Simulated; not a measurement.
## Gaps and decay in ZnCl2/SnS2 stacks

Aim: gap, minibands and decay constants of ZnCl2/SnS2 superlattices of several periods. The crystals are ZnCl2 1T layers and SnS2 1T layers, on a common net of side 3.68 Å (+2.2 % and +0.0 % against typed lattice constants near PBE's). Layer spacings come from each crystal relaxed along the normal on that net, and the joins take the mean spacing. The stacks are then relaxed. The first steps treat the bulk crystals alone.

Program: an electronic-structure code. Level of theory: PBE+D3(BJ) DFT, plane waves, PAW files, in the first sound run; inputs show where later runs differ. Results are calculated unless marked as measured.

### 1. Starting point

The structure is trigonal, space group P-3m1 (No. 164). The conventional cell has a = 3.680 Å, b = 3.680 Å, c = 5.900 Å, α = 90.00°, β = 90.00°, γ = 120.00°. Nearest to Cl lie 3 Zn at 2.52 Å. Nearest to Zn lie 6 Cl at 2.52 Å. Farther neighbours and most contacts between anions are not listed.

### 2. Relaxing along the normal, strain 0.0222, crystal ZnCl2 1T layers

The crystal is held to the common net and relaxed along the normal.

Input file input.yaml:

```yaml
crystal:
  lattice:
    - [3.68, 0.0, 0.0]
    - [-1.84, 3.1869734859, 0.0]
    - [0.0, 0.0, 5.9]
  atoms:
    - { symbol: Cl, position: [0.3333333333, 0.6666666667, 0.0] }
    - { symbol: Zn, position: [0.0, 0.0, 0.2288135593] }
    - { symbol: Cl, position: [0.6666666667, 0.3333333333, 0.4576271186] }
kpoints:
  mp_grid: { grid: [8, 8, 4] }
scf:
  occupations: { method: fixed }
  max_iter: 120
hamiltonian:
  xc: pbe
  dispersion: d3bj
output: {}
relax:
  f_tol: 0.01
  max_steps: 40
  cell: { fix: [a, b, angles] }
```

Started as:

```sh
$ dft run input.yaml --threads 4 --pin off --max-ram 8192MiB --backend cpu --events-out ev --progress --plain --runs-dir out
```

Numbers of over 12 decimals in the logs are rounded to 6 here.

The log of the run:

```text
Engine: dft, aarch64-unknown-linux-gnu
Pseudopotentials: kind: paw
Pseudopotential: Cl, paw, valence charge 7, recommended cutoff 420 eV (normal), Cl.paw
Pseudopotential: Zn, paw, valence charge 12, recommended cutoff 420 eV (normal), Zn.paw
Functional definition: PBE
  parameter kappa = 0.804
  parameter beta = 0.066725
  exchange = pbe_x(kappa = kappa, mu = beta*pi^2/3)
  correlation = pbe_c(beta = beta)
Crystal: 3 atoms, lattice volume = 69.196 Å³
Basis set: ecut = 420 eV, 1387 PW (Γ), exchange–correlation on 50×50×80 points (8 copies of the dense FFT grid, shifted against one another)
Bands: 17, of which v1, the nominal top of the filled ones, is band 13 counted from 1 (12 counted from 0)
Symmetry: 12 space group operations
Space group: P-3m1 (ITA 164), of the structure as read, at distance tolerance 4.1e-5 Å
k-points: 35 of 256
Non-local potential: Cl, projectors of the file, l = 0: 2, l = 1: 2, l = 2: 2
Non-local potential: Zn, projectors of the file, l = 0: 2, l = 1: 2, l = 2: 3, l = 3: 1
PAW form: soft (Blöchl's): semilocal exchange-correlation on the pseudo side does not see the compensation charge
PAW one-centre angular grid: Cl, 110 points (default); XC on 64 Gauss nodes
PAW one-centre angular grid: Zn, 590 points (default); XC on 64 Gauss nodes
Initial density: superposition of atomic densities (neutral atoms: chi_scale 0, normalization atom), corrected by the library's trained network
Initial wavefunctions: pseudopotential atomic-orbital guess
Functional: x = pbe(κ = 0.804, μ = 0.219515), c = pbe(β = 0.066725)
SCF iter   1: F=—  HF=-5481.904763 eV  |F-HF|=—  |Δ(HF+E_count)|=         —  Δρ=1.02e-3  dr2=8.88e-4  ethr=1.77e-3  ⟨swp⟩=4.9  Hψ=2881  notcnv=0  defer=67
preconditioner: auto → Resta (q_TF=auto, 2.318 Å⁻¹)  ε∞=4.4  [insulator: Δε(μ)=3.909 eV  Ē_g=12.339 eV  n_scr=22 (ndim 8)  ℏωp=22.8 eV  f_vac=0.111  ε∞_Penn≈4.4]
SCF iter   2: F=—  HF=-5481.904393 eV  |F-HF|=—  |Δ(HF+E_count)|=   3.70e-4  Δρ=4.24e-4  dr2=1.64e-4  ethr=3.42e-6  ⟨swp⟩=2.0  Hψ=1398  notcnv=0  defer=69
SCF iter   3: F=—  HF=-5481.904377 eV  |F-HF|=—  |Δ(HF+E_count)|=   1.52e-5  Δρ=2.90e-4  dr2=6.63e-5  ethr=6.30e-7  ⟨swp⟩=2.0  Hψ=977  notcnv=0  defer=67
SCF iter   4: F=—  HF=-5481.904383 eV  |F-HF|=—  |Δ(HF+E_count)|=   5.76e-6  Δρ=1.06e-4  dr2=7.07e-6  ethr=2.55e-7  ⟨swp⟩=2.0  Hψ=1022  notcnv=0  defer=43
SCF iter   5: F=—  HF=-5481.904382 eV  |F-HF|=—  |Δ(HF+E_count)|=   1.08e-6  Δρ=5.11e-5  dr2=2.11e-6  ethr=2.72e-8  ⟨swp⟩=2.3  Hψ=888  notcnv=0  defer=42
SCF iter   6: F=—  HF=-5481.904383 eV  |F-HF|=—  |Δ(HF+E_count)|=   6.78e-7  Δρ=1.65e-5  dr2=2.54e-7  ethr=8.11e-9  ⟨swp⟩=2.0  Hψ=1035  notcnv=0  defer=50
SCF iter   7: F=-5481.904383 eV  HF=-5481.904383 eV  |F-HF|=5.77e-9  |Δ(HF+E_count)|=   3.12e-8  Δρ=1.66e-6  dr2=2.84e-9  ethr=3.85e-10  ⟨swp⟩=4.0  Hψ=2096  notcnv=0
SCF 1 converged in 7 iterations: F = -5481.904383 eV  dr2 = 2.84e-9
  greatest PAW one-centre occupation: 0.990 electrons in one spin orbital (limit 2), on the Zn atom at site 1 (counted from 0), in its partial waves of l = 2
relax step   1: F+E_penalty+E_count = -5481.90438274 eV  Δ(F+E_penalty+E_count) = +0.000e0 eV  max|allowed force component| = 1.537e-1 eV/Å  Δτ_max = 0.0000 Å  P = -2.877 GPa  Ω = 69.196 Å³  fix = [a, b, alpha, beta, gamma]  reactions: a -3.618, b -3.618 GPa  (7 SCF iters, dr2 threshold 1.00e-7 eV, accepted)
Crystal: 3 atoms, lattice volume = 68.411 Å³
Basis set: ecut = 420 eV, 1363 PW (Γ), exchange–correlation on 50×50×80 points (8 copies of the dense FFT grid, shifted against one another)
Initial density: handed on by an earlier stage of this run
Initial wavefunctions: those handed on with the density
iter 1 solved again at ethr=1.76e-6 eV; its pass at ethr=3.10e-3 eV (dr2=4.57e-4 eV) is discarded
SCF iter   1: F=—  HF=-5481.910244 eV  |F-HF|=—  |Δ(HF+E_count)|=         —  Δρ=9.52e-4  dr2=4.71e-4  ethr=1.76e-6  ⟨swp⟩=2.1  Hψ=3426  notcnv=0  defer=35
automatic band count: iteration 1 solves 16 bands in place of 17: the levels show a gap, and the empty bands left out lie too high to hold charge; the band table lists the bands solved (type scf.n_extra_bands for more)
preconditioner: auto → Resta (q_TF=auto, 2.322 Å⁻¹)  ε∞=4.7  [insulator: Δε(μ)=3.937 eV  Ē_g=11.840 eV  n_scr=22 (ndim 8)  ℏωp=22.9 eV  f_vac=0.109  ε∞_Penn≈4.7]
SCF iter   2: F=—  HF=-5481.910139 eV  |F-HF|=—  |Δ(HF+E_count)|=   1.05e-4  Δρ=5.06e-4  dr2=1.15e-4  ethr=1.76e-6  ⟨swp⟩=2.0  Hψ=795  notcnv=0  defer=30
SCF iter   3: F=—  HF=-5481.910127 eV  |F-HF|=—  |Δ(HF+E_count)|=   1.25e-5  Δρ=2.22e-4  dr2=3.73e-5  ethr=4.42e-7  ⟨swp⟩=2.7  Hψ=1088  notcnv=0  defer=14
SCF iter   4: F=—  HF=-5481.910122 eV  |F-HF|=—  |Δ(HF+E_count)|=   4.70e-6  Δρ=7.52e-5  dr2=2.80e-6  ethr=1.43e-7  ⟨swp⟩=2.0  Hψ=937  notcnv=0  defer=18
SCF iter   5: F=-5481.910124 eV  HF=-5481.910124 eV  |F-HF|=1.32e-7  |Δ(HF+E_count)|=   2.07e-6  Δρ=9.42e-6  dr2=7.22e-8  ethr=1.15e-9  ⟨swp⟩=3.1  Hψ=2552  notcnv=0
SCF 2 converged in 5 iterations: F = -5481.910124 eV  dr2 = 7.22e-8
relax step   2: F+E_penalty+E_count = -5481.91012423 eV  Δ(F+E_penalty+E_count) = -5.741e-3 eV  max|allowed force component| = 2.280e-2 eV/Å  Δτ_max = 0.0109 Å  P = -2.138 GPa  Ω = 68.411 Å³  energy of the carried Pulay correction = +2.131e-4 eV  fix = [a, b, alpha, beta, gamma]  reactions: a -3.072, b -3.072 GPa  (5 SCF iters, dr2 threshold 3.00e-7 eV, accepted)
Crystal: 3 atoms, lattice volume = 67.476 Å³
Basis set: ecut = 420 eV, 1339 PW (Γ), exchange–correlation on 50×50×80 points (8 copies of the dense FFT grid, shifted against one another)
iter 1 solved again at ethr=5.11e-6 eV; its pass at ethr=3.10e-3 eV (dr2=1.33e-3 eV) is discarded
SCF iter   1: F=—  HF=-5481.912455 eV  |F-HF|=—  |Δ(HF+E_count)|=         —  Δρ=1.20e-3  dr2=1.29e-3  ethr=5.11e-6  ⟨swp⟩=2.0  Hψ=3518  notcnv=0  defer=35
automatic band count: iteration 1 solves 16 bands in place of 17: the levels show a gap, and the empty bands left out lie too high to hold charge; the band table lists the bands solved (type scf.n_extra_bands for more)
preconditioner: auto → Resta (q_TF=auto, 2.327 Å⁻¹)  ε∞=4.8  [insulator: Δε(μ)=3.883 eV  Ē_g=11.859 eV  n_scr=22 (ndim 8)  ℏωp=23.0 eV  f_vac=0.095  ε∞_Penn≈4.8]
SCF iter   2: F=—  HF=-5481.912139 eV  |F-HF|=—  |Δ(HF+E_count)|=   3.16e-4  Δρ=4.68e-4  dr2=1.73e-4  ethr=4.98e-6  ⟨swp⟩=2.0  Hψ=1012  notcnv=0  defer=35
SCF iter   3: F=—  HF=-5481.912092 eV  |F-HF|=—  |Δ(HF+E_count)|=   4.76e-5  Δρ=2.58e-4  dr2=5.72e-5  ethr=6.65e-7  ⟨swp⟩=2.0  Hψ=943  notcnv=0  defer=26
SCF iter   4: F=—  HF=-5481.912079 eV  |F-HF|=—  |Δ(HF+E_count)|=   1.21e-5  Δρ=9.50e-5  dr2=6.29e-6  ethr=2.20e-7  ⟨swp⟩=2.0  Hψ=942  notcnv=0  defer=27
SCF iter   5: F=—  HF=-5481.912082 eV  |F-HF|=—  |Δ(HF+E_count)|=   2.88e-6  Δρ=2.00e-5  dr2=4.12e-7  ethr=2.42e-8  ⟨swp⟩=2.0  Hψ=949  notcnv=0  defer=30
SCF iter   6: F=-5481.912083 eV  HF=-5481.912083 eV  |F-HF|=5.33e-8  |Δ(HF+E_count)|=   4.39e-7  Δρ=6.23e-6  dr2=2.82e-8  ethr=7.09e-10  ⟨swp⟩=4.9  Hψ=2160  notcnv=0
SCF 3 converged in 6 iterations: F = -5481.912083 eV  dr2 = 2.82e-8
relax step   3: F+E_penalty+E_count = -5481.91208284 eV  Δ(F+E_penalty+E_count) = -1.959e-3 eV  max|allowed force component| = 2.120e-2 eV/Å  Δτ_max = 0.0163 Å  P = -2.047 GPa  Ω = 67.476 Å³  energy of the carried Pulay correction = +4.704e-4 eV  fix = [a, b, alpha, beta, gamma]  reactions: a -3.039, b -3.039 GPa  (6 SCF iters, dr2 threshold 1.84e-7 eV, accepted)
[...]
relax step   4: F+E_penalty+E_count = -5481.91267428 eV  Δ(F+E_penalty+E_count) = -5.914e-4 eV  max|allowed force component| = 4.583e-4 eV/Å  Δτ_max = 0.0155 Å  P = -2.023 GPa  Ω = 66.732 Å³  energy of the carried Pulay correction = +6.775e-4 eV  fix = [a, b, alpha, beta, gamma]  reactions: a -3.057, b -3.057 GPa  (6 SCF iters, dr2 threshold 2.81e-8 eV, accepted)
[...]
relax step   5: F+E_penalty+E_count = -5481.91265139 eV  Δ(F+E_penalty+E_count) = +2.289e-5 eV  max|allowed force component| = 1.416e-4 eV/Å  Δτ_max = 0.0024 Å  P = -2.046 GPa  Ω = 66.874 Å³  energy of the carried Pulay correction = +6.379e-4 eV  fix = [a, b, alpha, beta, gamma]  reactions: a -3.068, b -3.068 GPa  (8 SCF iters, accepted)
Initial wavefunctions: pseudopotential atomic-orbital guess (no wavefunctions were taken with the density)
iter 1 solved again at ethr=2.64e-7 eV; its pass at ethr=3.10e-3 eV (dr2=6.85e-5 eV) is discarded
SCF iter   1: F=—  HF=-5481.912090 eV  |F-HF|=—  |Δ(HF+E_count)|=         —  Δρ=5.09e-5  dr2=4.57e-7  ethr=2.64e-7  ⟨swp⟩=2.3  Hψ=4306  notcnv=0  defer=70
preconditioner: auto → Resta (q_TF=auto, 2.331 Å⁻¹)  ε∞=4.5  [insulator: Δε(μ)=3.857 eV  Ē_g=12.435 eV  n_scr=22 (ndim 8)  ℏωp=23.2 eV  f_vac=0.086  ε∞_Penn≈4.5]
SCF iter   2: F=—  HF=-5481.912082 eV  |F-HF|=—  |Δ(HF+E_count)|=   7.36e-6  Δρ=6.59e-5  dr2=1.39e-6  ethr=1.76e-9  ⟨swp⟩=2.0  Hψ=1021  notcnv=0  defer=61
SCF iter   3: F=—  HF=-5481.912082 eV  |F-HF|=—  |Δ(HF+E_count)|=   4.24e-8  Δρ=1.38e-5  dr2=4.68e-8  ethr=1.76e-9  ⟨swp⟩=2.0  Hψ=976  notcnv=0  defer=61
SCF iter   4: F=—  HF=-5481.912082 eV  |F-HF|=—  |Δ(HF+E_count)|=   6.05e-8  Δρ=1.80e-6  dr2=5.76e-10  ethr=1.80e-10  ⟨swp⟩=2.0  Hψ=975  notcnv=0  defer=61
SCF iter   5: F=—  HF=-5481.912082 eV  |F-HF|=—  |Δ(HF+E_count)|=   5.23e-9  Δρ=4.45e-7  dr2=7.68e-11  ethr=2.21e-12  ⟨swp⟩=2.0  Hψ=1001  notcnv=0  defer=61
SCF iter   6: F=-5481.912082 eV  HF=-5481.912082 eV  |F-HF|=1.09e-11  |Δ(HF+E_count)|=  1.16e-10  Δρ=1.14e-7  dr2=3.29e-12  ethr=1.00e-12  ⟨swp⟩=6.0  Hψ=2801  notcnv=0
SCF 6 converged in 6 iterations: F = -5481.912082 eV  dr2 = 3.29e-12
relax step   6: F+E_penalty+E_count = -5481.91208240 eV  Δ(F+E_penalty+E_count) = +5.690e-4 eV  max|allowed force component| = 2.584e-4 eV/Å  Δτ_max = 0.0000 Å  P = -2.047 GPa  Ω = 66.874 Å³  fix = [a, b, alpha, beta, gamma]  reactions: a -3.067, b -3.067 GPa  stress off target by 7.37e-3 GPa on what of the cell is left free  SCF on the basis re-selected at this cell (its energy is not comparable with the rows above)  (6 SCF iters)
basis re-selected at this cell: Δ(F+E_penalty+E_count) = +5.690e-4 eV, ΔP = -0.002 GPa vs the last step (what re-selecting the basis moved, of the pressure what is left beyond the Pulay correction that the steps carried, after the strain that the cell walked since its last selection, with what the two solves' SCF thresholds leave and, on support functions, any second-order correction that the steps lacked; it is no m [...]
SCF converged after 6 iterations
Free energy (F): -5481.912082 eV
Harris-Foulkes:  -5481.912082 eV  (|F-HF|=1.09e-11)
Internal energy: -5481.912082 eV  (E = F + TS)
E sigma→0 (E₀):  -5481.912082 eV
Fermi energy:    2.629106 eV
--- Per-component energies (eV) ---
  E_band       = -51.688240
  E_kinetic    = 451.806071
  E_local      = -2728.211075  (includes V_loc(G=0)·N_el)
  E_nonlocal   = 676.620892
  E_hartree    = 1120.760883
  E_xc         = -349.352638
  E_vxc        = -293.390304  (∫ρ·V_xc dr)
  E_paw        = -3151.894734  (= ΣΔE_a)
  E_vpaw       = -400.035432  (= ΣTr[D̂ρ^β])
  E_aug_tail   = -0.000192  (compensation charges beyond the density's cutoff)
  E_ewald      = -1500.967846
  E_disp       = -0.673443  (pairwise vdW)
  E_smearing   = -0.000000  (= −TS)
  E_closure    = 0.000000  (closes the sum)
  Σ components = -5481.912082   (vs F -5481.912082, Δ=0.00e0)
--- Forces (eV/Å), atoms counted from 1 ---
  atom   1  Cl    -0.00000000     0.00000000    -0.00025844
  atom   2  Zn    -0.00000000    -0.00000000     0.00000000
  atom   3  Cl     0.00000000    -0.00000000     0.00025844
  max |Σ_I F_I| component: 5.42e-20 eV/Å
--- Stress (GPa, compression-positive) ---
       -3.067488       0.000000       0.000000
        0.000000      -3.067488      -0.000000
       -0.000000       0.000000      -0.007370
  P = ⅓ Tr σ = -2.0474 GPa (-20.474 kbar)
--- Relaxed structure (5 steps of the walk, 5 accepted, 1 SCFs on fresh bases) ---
  F+E_penalty+E_count = -5481.91208240 eV   max|allowed force component| = 2.584e-4 eV/Å   (the final SCF, on the basis selected at the relaxed cell)
  cell:  # Å, volume = 66.8740 Å³
    - [3.680000, 0, 0]
    - [-1.840000, 3.186973, 0]
    - [0, 0, 5.702048]
  atoms:
    - { symbol: Cl, position: [0.333333, 0.666667, -0.00313007] }
    - { symbol: Zn, position: [0, 0, 0.2288135593] }
    - { symbol: Cl, position: [0.666667, 0.333333, 0.460757] }
```

Elapsed: 3 s, on 4 threads of Arm Neoverse V2, shared host; peak memory 0.38 GiB.

The steps of the relaxation:

| step | energy less that of the first step (eV) | largest force component (eV/Å) | pressure (GPa) | volume (Å³) |
| --- | --- | --- | --- | --- |
| 1 | 0.0000 | 0.1537 | -2.88 | 69.20 |
| 2 | -0.0057 | 0.0228 | -2.14 | 68.41 |
| 3 | -0.0077 | 0.0212 | -2.05 | 67.48 |
| 4 | -0.0083 | 0.0005 | -2.02 | 66.73 |
| 5 | -0.0083 | 0.0001 | -2.05 | 66.87 |
| 6* | -0.0077 | 0.0003 | -2.05 | 66.87 |

Relaxation steps marked * repeat the geometry before them on a plane-wave basis chosen anew for their cell, so energy and pressure can jump there.

The run keeps the 12 symmetry operations that it works with, so distortions that break them were not tested.

| conventional cell, symmetrised | before | after | change |
| --- | --- | --- | --- |
| a (Å) | 3.680 | 3.680 | -0.0 % |
| b (Å) | 3.680 | 3.680 | -0.0 % |
| c (Å) | 5.900 | 5.702 | -3.4 % |
| volume (Å³/atom) | 23.07 | 22.29 | -3.4 % |

The atoms that moved most (Å, as changes of fractional coordinates times the final cell):

| atom | dx | dy | dz | length |
| --- | --- | --- | --- | --- |
| Cl1 | 0.000 | 0.000 | -0.018 | 0.018 |
| Cl3 | 0.000 | 0.000 | 0.018 | 0.018 |

Final coordinates:

```xyz
3
Lattice="3.6800 0.0000 0.0000 -1.8400 3.1870 0.0000 0.0000 0.0000 5.7020" Properties=species:S:1:pos:R:3 pbc="T T T"
Cl    0.0000    2.1246   -0.0178
Zn    0.0000    0.0000    1.3047
Cl    1.8400    1.0623    2.6273
```

This step gave:

```yaml
free_energy: -5481.9121 eV
fermi_energy: 2.629 eV
pressure: -2.047 GPa
```

The relaxation ends with a largest force component of 2.6e-4 eV/Å.

### 3. The bulk crystal and its band edges, strain 0.0222, crystal ZnCl2 1T layers

This step: PBE DFT, plane waves, PAW files.

The band edges of this cell are searched, off the mesh as well.

Input file input.yaml:

```yaml
crystal:
  lattice:
    - [3.68, 0.0, 0.0]
    - [-1.84, 3.1869734859, 0.0]
    - [0.0, 0.0, 5.7020480046]
  atoms:
    - { symbol: Cl, position: [0.3333333333, 0.6666666667, -0.0031300726] }
    - { symbol: Zn, position: [0.0, 0.0, 0.2288135593] }
    - { symbol: Cl, position: [0.6666666667, 0.3333333333, 0.4607571912] }
kpoints:
  mp_grid: { grid: [8, 8, 4] }
  band_path: { path: [VBM, CBM], npoints: 24 }
scf:
  occupations: { method: fixed }
  max_iter: 120
hamiltonian:
  xc: pbe
output:
  eigenvalues: true
checkpoint:
  write: ZnCl2.run
  compress: false
  write_wavefunctions: false
```

The log of the run:

```text
[...]
Crystal: 3 atoms, lattice volume = 66.874 Å³
Basis set: ecut = 420 eV, 1339 PW (Γ)
Bands: 17, of which v1, the nominal top of the filled ones, is band 13 counted from 1 (12 counted from 0)
Symmetry: 12 space group operations
[...]
k-points: 35 of 256
[...]
SCF iter   1: F=—  HF=-5481.238991 eV  |F-HF|=—  |Δ(HF+E_count)|=         —  Δρ=1.09e-3  dr2=5.98e-4  ethr=1.77e-3  ⟨swp⟩=4.9  Hψ=2864  notcnv=0  defer=67
[...]
SCF iter   8: F=-5481.238702 eV  HF=-5481.238702 eV  |F-HF|=6.71e-9  |Δ(HF+E_count)|=   3.76e-8  Δρ=3.34e-6  dr2=9.61e-9  ethr=3.85e-10  ⟨swp⟩=5.8  Hψ=2182  notcnv=0
SCF 1 converged in 8 iterations: F = -5481.238702 eV  dr2 = 9.61e-9
[...]
NSCF: frozen V_eff on 34 k-points
[...]
SCF converged after 8 iterations
Free energy (F): -5481.238702 eV
[...]
Internal energy: -5481.238702 eV  (E = F + TS)
E sigma→0 (E₀):  -5481.238702 eV
Fermi energy:    2.629181 eV
[...]
--- Band table (eV; the first three rows and the last of 35) ---
  k-point 0: bands = [... 9 lower, 2.0732, 2.3724, 2.3724, 2.6292, 6.4864, 8.9556, 11.5429, 11.5429]
  k-point 1: bands = [... 9 lower, 2.0296, 2.0755, 2.4220, 2.4220, 6.9666, 8.9782, 11.4424, 11.4424]
  k-point 2: bands = [... 9 lower, 1.9949, 1.9949, 2.4626, 2.4626, 7.4355, 8.9679, 11.3510, 11.3510]
  k-point 34: bands = [... 9 lower, 0.0967, 0.6957, 2.4594, 2.5404, 8.0083, 11.0682, 11.3699, 12.2884]
```

Elapsed: 1.6 s, on 4 threads; peak memory 0.34 GiB; 5.7 s of CPU time.

This step gave:

```
free energy         : -5481.2387 eV
gap on the k-mesh   : 3.857 eV
gap on path         : 3.857 eV, by band count; negative where bands overlap
edge places on path : 0, 0 1/A along the path
```

Levels at VBM (eV): -5.05, -5.05, -5.00, -4.63, -4.63, -3.20, -0.56, -0.56, -0.26, -0.26, 0.00, 3.86, 6.33.

The searched edges give 3.86 eV, as on the mesh.

(Continued in part 2 of 4.)

[Logs are printed without paths, hosts, clocks, repeated set-up lines and the standing remarks that a program may print on its own settings, such as how far it seeks lower states.]

[Hosts, paths, dates, database ids (printed as entryN), source tags and the programs' standing remarks are cut or masked in the printed files.]
